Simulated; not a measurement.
# Dielectric response of Na2S (111) films, part 2 of 3

Wanted: ε of antifluorite Na2S (111) by finite fields on slabs, and the band edges against the vacuum where run.

Plane-wave DFT, PBE, built-in PAW (set soft_1); PAW set soft_1 (the session's first sound run).

So far, gap on the k-mesh (eV): step 2 (relaxing the slab, 6 atoms, units 2) 2.39; step 10 (single point, 9 atoms, units 3, field 0.1 V/Å) 2.26; step 11 (atoms held, 9 atoms, units 3, field -0.1 V/Å) 2.26; step 13 (field on, atoms free, 9 atoms, units 3, field 0.05 V/Å) 2.39; step 14 (relaxing in the field, 9 atoms, units 3, field -0.05 V/Å) 2.39.

**16. Relaxing the slab, 15 atoms, units 5**

This step: plane-wave DFT, PBE, built-in PAW (set soft_1); PAW set soft_1.

System of this step: Na2S (111), 5 units. The cell holds 15 atoms: 10 Na and 5 S. Cell: a = 4.624 Å, b = 4.624 Å, c = 34.991 Å, α = 90.0°, β = 90.0°, γ = 120.0°. It derives from Na2S (antifluorite Na2S). Vacuum lies along c.

Input file input.yaml:

```yaml
crystal:
  lattice:
    - [4.62447835, 0.0, 0.0]
    - [-2.31223917, 4.00491573, 0.0]
    - [0.0, 0.0, 34.9914184223]
  atoms:
    - { symbol: Na, position: [0.66666667, 0.33333333, 0.2572059209] }
    - { symbol: S, position: [0.33333333, 0.66666667, 0.2841830408] }
    - { symbol: Na, position: [0.0, 0.0, 0.3111601607] }
    - { symbol: Na, position: [0.33333333, 0.66666667, 0.3651144005] }
    - { symbol: S, position: [0.0, 0.0, 0.3920915204] }
    - { symbol: Na, position: [0.66666667, 0.33333333, 0.4190686403] }
    - { symbol: Na, position: [0.0, 0.0, 0.4730228801] }
    - { symbol: S, position: [0.66666667, 0.33333333, 0.5] }
    - { symbol: Na, position: [0.33333333, 0.66666667, 0.5269771199] }
    - { symbol: Na, position: [0.66666667, 0.33333333, 0.5809313597] }
    - { symbol: S, position: [0.33333333, 0.66666667, 0.6079084796] }
    - { symbol: Na, position: [0.0, 0.0, 0.6348855995] }
    - { symbol: Na, position: [0.33333333, 0.66666667, 0.6888398393] }
    - { symbol: S, position: [0.0, 0.0, 0.7158169592] }
    - { symbol: Na, position: [0.66666667, 0.33333333, 0.7427940791] }
kpoints:
  mp_grid: { grid: [6, 6, 1] }
hamiltonian:
  xc: pbe
  pseudopotentials: { kind: paw, paw: { folder: soft_1 } }
scf:
  occupations: { method: fixed }
  convergence: { dr2_threshold: 1.0e-09 }
efield:
  axis: 3
  dipole_correction: true
  ramp_position: 0.97
  ramp_width: 0.06
relax:
  f_tol: 0.003
  max_steps: 100
output:
  eigenvalues: true
  dos: { projected: true, e_range: [-7, 7] }
  write_potential: true
  write_density: true
  volumetric_format: npy
checkpoint:
  write: rel5.run
  compress: false
  write_wavefunctions: false
```

On the command line:

```console
> dft run input.yaml --threads 4 --pin off --max-ram 8192MiB --backend cpu --events-out ev --progress --plain --runs-dir out
```

The job ended after 52 s (4 threads of Arm Neoverse V1, shared host; peak memory 1.3 GiB; 3.3 min of CPU time).

The steps of the relaxation:

| step | energy less that of the first step (eV) | largest force component (eV/Å) |
| --- | --- | --- |
| 1 | 0.0000 | 0.2401 |
| 2 | -0.0204 | 0.0382 |
| 3 | -0.0212 | 0.0055 |
| 4 | -0.0212 | 0.0037 |
| 5 | -0.0212 | 0.0001 |

Forces are held to the 6 operations that the run works with; a distortion that breaks them can't arise in this run.

The atoms that moved most (Å):

| atom | dx | dy | dz | length |
| --- | --- | --- | --- | --- |
| S14 | 0.000 | 0.000 | 0.075 | 0.075 |
| S2 | 0.000 | 0.000 | -0.075 | 0.075 |
| Na12 | 0.000 | 0.000 | 0.045 | 0.045 |
| Na4 | 0.000 | 0.000 | -0.045 | 0.045 |
| Na13 | 0.000 | 0.000 | 0.031 | 0.031 |
| Na3 | 0.000 | 0.000 | -0.031 | 0.031 |
| Na1 | 0.000 | 0.000 | 0.029 | 0.029 |
| Na15 | 0.000 | 0.000 | -0.029 | 0.029 |

Running mean over 3.776 Å of the planar mean; the ramp of the sawtooth is left out. Electron's electrostatic potential energy less the highest filled level against z:

| z (Å) | electron's electrostatic potential energy less the highest filled level (eV) |
| --- | --- |
| 4 | 4.01 |
| 5 | 4.01 |
| 6 | 3.97 |
| 7 | 3.44 |
| 8 | 1.66 |
| 9 | 0.0544 |
| 10 | -0.659 |
| 11 | -0.788 |
| 12 | -0.623 |
| 13 | -0.652 |
| 14 | -0.651 |
| 15 | -0.612 |
| 16 | -0.622 |
| 17 | -0.644 |
| 18 | -0.644 |
| 19 | -0.622 |
| 20 | -0.612 |
| 21 | -0.651 |
| 22 | -0.651 |
| 23 | -0.623 |
| 24 | -0.790 |
| 25 | -0.658 |
| 26 | 0.0680 |
| 27 | 1.67 |
| 28 | 3.45 |
| 29 | 3.98 |
| 30 | 4.01 |
| 31 | 4.01 |

The relaxation took 5 steps and lowered the energy by 0.021 eV; the largest force on the free atoms ends at 1.4e-4 eV/Å.

The gap is 2.42 eV, with the valence edge 4.01 eV and the conduction edge 1.60 eV under the upper vacuum level.

**17. Single point, 15 atoms, units 5, field 0.1 V/Å**

Input file input.yaml:

```yaml
crystal:
  lattice:
    - [4.6244783498, -2.9e-09, 0.0]
    - [-2.3122391724, 4.0049157316, 0.0]
    - [0.0, 0.0, 34.9914184223]
  atoms:
    - { symbol: Na, position: [0.6666666667, 0.3333333333, 0.2580249429] }
    - { symbol: S, position: [0.3333333333, 0.6666666667, 0.282035409] }
    - { symbol: Na, position: [0.0, 0.0, 0.3102646957] }
    - { symbol: Na, position: [0.3333333333, 0.6666666667, 0.3638295494] }
    - { symbol: S, position: [0.0, 0.0, 0.3913572657] }
    - { symbol: Na, position: [0.6666666667, 0.3333333333, 0.4185791544] }
    - { symbol: Na, position: [0.0, 0.0, 0.472745896] }
    - { symbol: S, position: [0.6666666667, 0.3333333333, 0.4999999992] }
    - { symbol: Na, position: [0.3333333333, 0.6666666667, 0.5272541034] }
    - { symbol: Na, position: [0.6666666667, 0.3333333333, 0.5814208428] }
    - { symbol: S, position: [0.3333333333, 0.6666666667, 0.6086427348] }
    - { symbol: Na, position: [0.0, 0.0, 0.6361704515] }
    - { symbol: Na, position: [0.3333333333, 0.6666666667, 0.6897353052] }
    - { symbol: S, position: [0.0, 0.0, 0.717964592] }
    - { symbol: Na, position: [0.6666666667, 0.3333333333, 0.7419750582] }
kpoints:
  mp_grid: { grid: [6, 6, 1] }
hamiltonian:
  xc: pbe
  pseudopotentials: { kind: paw, paw: { folder: soft_1 } }
scf:
  occupations: { method: fixed }
  convergence: { dr2_threshold: 1.0e-10 }
efield:
  axis: 3
  dipole_correction: true
  ramp_position: 0.97
  ramp_width: 0.06
  amplitude: 0.1
output:
  write_potential: true
  write_density: true
  volumetric_format: npy
```

The job ended after 17 s (4 threads; peak memory 1.2 GiB; 61 s of CPU time).

The dipole is 0.147 e·Å, and the gap on the mesh 2.070 eV.

**18. Atoms held, 15 atoms, units 5, field -0.1 V/Å**

input.yaml, as its differences from that of step 17:

```diff
@@ -34,3 +34,3 @@
   ramp_width: 0.06
-  amplitude: 0.1
+  amplitude: -0.1
 output:
```

Wall time 16 s (4 threads); peak memory 1.2 GiB; 61 s of CPU time.

The dipole is -0.147 e·Å, and the gap on the mesh 2.070 eV.

**19. Response with the atoms held, 15 atoms, units 5**

This step: plane-wave DFT, PBE, built-in PAW (set soft_1); response to a field along the normal, atoms held; PAW set soft_1.

Local field over the applied field, running mean. From the potentials at -0.1 and 0.1 V/Å; running mean over 3.776 Å, taken twice. Local field over applied field against z:

z (Å), local field over applied field and a bar from the least value:
```
      4.5      0.942 #############################
      5.0      0.964 ##############################
      5.5      0.932 #############################
      6.0      0.886 ###########################
      6.5      0.823 ########################
      7.0      0.746 #####################
      7.5      0.659 #################
      8.0      0.568 #############
      8.5      0.482 #########
      9.0      0.407 ######
      9.5      0.349 ###
     10.0      0.307 ##
     10.5      0.281 #
     11.0      0.270 
     11.5      0.269 
     12.0      0.272 
     12.5      0.276 
     13.0      0.279 
     13.5      0.282 #
     14.0      0.283 #
     14.5      0.285 #
     15.0      0.285 #
     15.5      0.286 #
     16.0      0.286 #
     16.5      0.286 #
     17.0      0.286 #
     17.5      0.286 #
     18.0      0.286 #
     18.5      0.286 #
     19.0      0.286 #
     19.5      0.286 #
     20.0      0.285 #
     20.5      0.285 #
     21.0      0.283 #
     21.5      0.282 #
     22.0      0.279 
     22.5      0.276 
     23.0      0.272 
     23.5      0.269 
     24.0      0.270 
     24.5      0.281 #
     25.0      0.307 ##
     25.5      0.350 ###
     26.0      0.409 ######
     26.5      0.483 #########
     27.0      0.570 #############
     27.5      0.660 #################
     28.0      0.748 #####################
     28.5      0.824 ########################
     29.0      0.886 ###########################
     29.5      0.933 #############################
     30.0      0.964 ##############################
     30.5      0.940 #############################
```

The induced dipole is that of a conductor 14.33 Å thick.

**20. Relaxing in the field, 15 atoms, units 5, field 0.05 V/Å**

This step: plane-wave DFT, PBE, built-in PAW (set soft_1); PAW set soft_1.

input.yaml, as its differences from that of step 18:

```diff
@@ -34,3 +34,6 @@
   ramp_width: 0.06
-  amplitude: -0.1
+  amplitude: 0.05
+relax:
+  f_tol: 0.0006
+  max_steps: 70
 output:
```

It took 28 s on 4 threads; peak memory 1.2 GiB.

The relaxation took 3 steps and lowered the energy by 4.1e-4 eV; the largest force on the free atoms ends at 2.0e-4 eV/Å.

The dipole is 0.0897 e·Å, and the gap on the mesh 2.365 eV.

**21. Relaxing in the field, 15 atoms, units 5, field -0.05 V/Å**

input.yaml, as its differences from that of step 20:

```diff
@@ -34,3 +34,3 @@
   ramp_width: 0.06
-  amplitude: 0.05
+  amplitude: -0.05
 relax:
```

Wall time 28 s (4 threads); peak memory 1.2 GiB.

The relaxation took 3 steps and lowered the energy by 4.1e-4 eV; the largest force on the free atoms ends at 2.0e-4 eV/Å.

The dipole is -0.0897 e·Å, and the gap on the mesh 2.365 eV.

**22. Response with the atoms relaxed, 15 atoms, units 5**

This step: plane-wave DFT, PBE, built-in PAW (set soft_1); response to a field along the normal, atoms relaxed; PAW set soft_1.

Local field over the applied field, running mean. From the potentials at -0.05 and 0.05 V/Å; running mean over 3.776 Å, taken twice. Local field over applied field against z:

z (Å), local field over applied field and a bar from the least value:
```
      4.5      0.953 #############################
      5.0      0.984 ##############################
      5.5      0.925 ############################
      6.0      0.822 ########################
      6.5      0.743 ######################
      7.0      0.668 ###################
      7.5      0.556 ###############
      8.0      0.434 ###########
      8.5      0.306 #######
      9.0      0.185 ###
      9.5      0.180 ##
     10.0      0.170 ##
     10.5      0.130 #
     11.0      0.111 
     11.5      0.120 
     12.0      0.134 #
     12.5      0.160 ##
     13.0      0.169 ##
     13.5      0.148 #
     14.0      0.142 #
     14.5      0.140 #
     15.0      0.140 #
     15.5      0.140 #
     16.0      0.140 #
     16.5      0.139 #
     17.0      0.140 #
     17.5      0.140 #
     18.0      0.140 #
     18.5      0.139 #
     19.0      0.140 #
     19.5      0.140 #
     20.0      0.140 #
     20.5      0.140 #
     21.0      0.142 #
     21.5      0.148 #
     22.0      0.170 ##
     22.5      0.160 ##
     23.0      0.134 #
     23.5      0.120 
     24.0      0.111 
     24.5      0.131 #
     25.0      0.170 ##
     25.5      0.179 ##
     26.0      0.186 ###
     26.5      0.309 #######
     27.0      0.436 ###########
     27.5      0.558 ###############
     28.0      0.669 ###################
     28.5      0.744 ######################
     29.0      0.823 ########################
     29.5      0.927 ############################
     30.0      0.984 ##############################
     30.5      0.951 #############################
```

The induced dipole is that of a conductor 17.52 Å thick.

**23. Electronic ε from the series**

This step: plane-wave DFT, PBE, built-in PAW (set soft_1); permittivity from the thickness series, atoms held; PAW set soft_1.

Each added layer adds t(1 − 1/ε) to the dipole term, so the slope against thickness gives ε without a choice of where the film ends.

Numbers from this step:

```
slope                : 0.7138
intercept of the fit : 2.246 Å
ε of the interior    : 3.494
```

Equivalent conductor thickness against distance between the outer atoms:

| distance between the outer atoms (Å) | equivalent conductor thickness (Å) |
| --- | --- |
| 5.52 | 6.19 |
| 9.33 | 8.91 |
| 16.93 | 14.3 |

By hand, from the thinnest and the thickest film: slope = (14.332 − 6.187) / (16.934 − 5.524) = 0.714, so ε = 1/(1 − 0.714) = 3.49.

**24. Static ε from the series**

This step: plane-wave DFT, PBE, built-in PAW (set soft_1); permittivity from the thickness series, atoms relaxed; PAW set soft_1.

The same fit for the relaxed films. The nearer its slope lies to 1, the more ε hangs on small errors.

This step gave:

| Item | Value |
| --- | --- |
| slope | 0.8593 |
| intercept of the fit | 2.968 Å |
| ε of the interior | 7.109 |

Equivalent conductor thickness against distance between the outer atoms:

| distance between the outer atoms (Å) | equivalent conductor thickness (Å) |
| --- | --- |
| 5.52 | 7.71 |
| 9.33 | 11.0 |
| 16.93 | 17.5 |

By hand, from the thinnest and the thickest film: slope = (17.520 − 7.715) / (16.935 − 5.524) = 0.859, so ε = 1/(1 − 0.859) = 7.11. One nm of such a film has the capacitance of 3.9/7.11 = 0.55 nm of SiO₂ (its equivalent oxide thickness).

**25. The bulk crystal**

This step: plane-wave DFT, PBE, built-in PAW (set soft_1); PAW set soft_1.

System of this step: antifluorite Na2S. It takes space group Fm-3m (No. 225, cubic). The conventional cell has a = 6.540 Å, b = 6.540 Å, c = 6.540 Å, α = 90.00°, β = 90.00°, γ = 90.00°. S has 8 Na at 2.83 Å nearest. Nearest to Na lie 4 S at 2.83 Å. Farther neighbours and most contacts between anions are not listed.

Band edges are better read in the bulk than in a thin slab, where confinement and surface states shift them. The bulk run gives them against its mean potential.

Input file input.yaml:

```yaml
crystal:
  lattice:
    - [0.0, 3.27, 3.27]
    - [3.27, 0.0, 3.27]
    - [3.27, 3.27, 0.0]
  atoms:
    - { symbol: S, position: [0.0, 0.0, 0.0] }
    - { symbol: Na, position: [0.25, 0.25, 0.25] }
    - { symbol: Na, position: [0.75, 0.75, 0.75] }
kpoints:
  mp_grid: { grid: [8, 8, 8] }
  band_path: { path: [VBM, CBM], npoints: 1 }
hamiltonian:
  xc: pbe
  pseudopotentials: { kind: paw, paw: { folder: soft_1 } }
scf:
  occupations: { method: fixed }
  convergence: { dr2_threshold: 1.0e-09 }
output:
  eigenvalues: true
checkpoint:
  write: bulk.run
  compress: false
  write_wavefunctions: false
```

It took 1.4 s on 4 threads; peak memory 0.3 GiB.

This step gave:

```yaml
gap_on_the_k_mesh: 2.489 eV
gap_along_the_path: 2.489 eV
smallest_direct_gap_along_the_path: 2.489 eV
gap_the_smaller_of_path_and_mesh: 2.489 eV
```

The gap is 2.49 eV.

[end of part 2 of 3]

[Logs are printed without paths, hosts, clocks, repeated set-up lines and the standing remarks that a program may print on its own settings, such as how far it seeks lower states.]

[Hosts, paths, dates, database ids (printed as entryN), source tags and the programs' standing remarks are cut or masked in the printed files.]

[Maps of the electrostatic potential energy from the program leave out the sawtooth potential of an applied field or a dipole correction, so their vacuum need not be flat; planar profiles and work functions include it.]
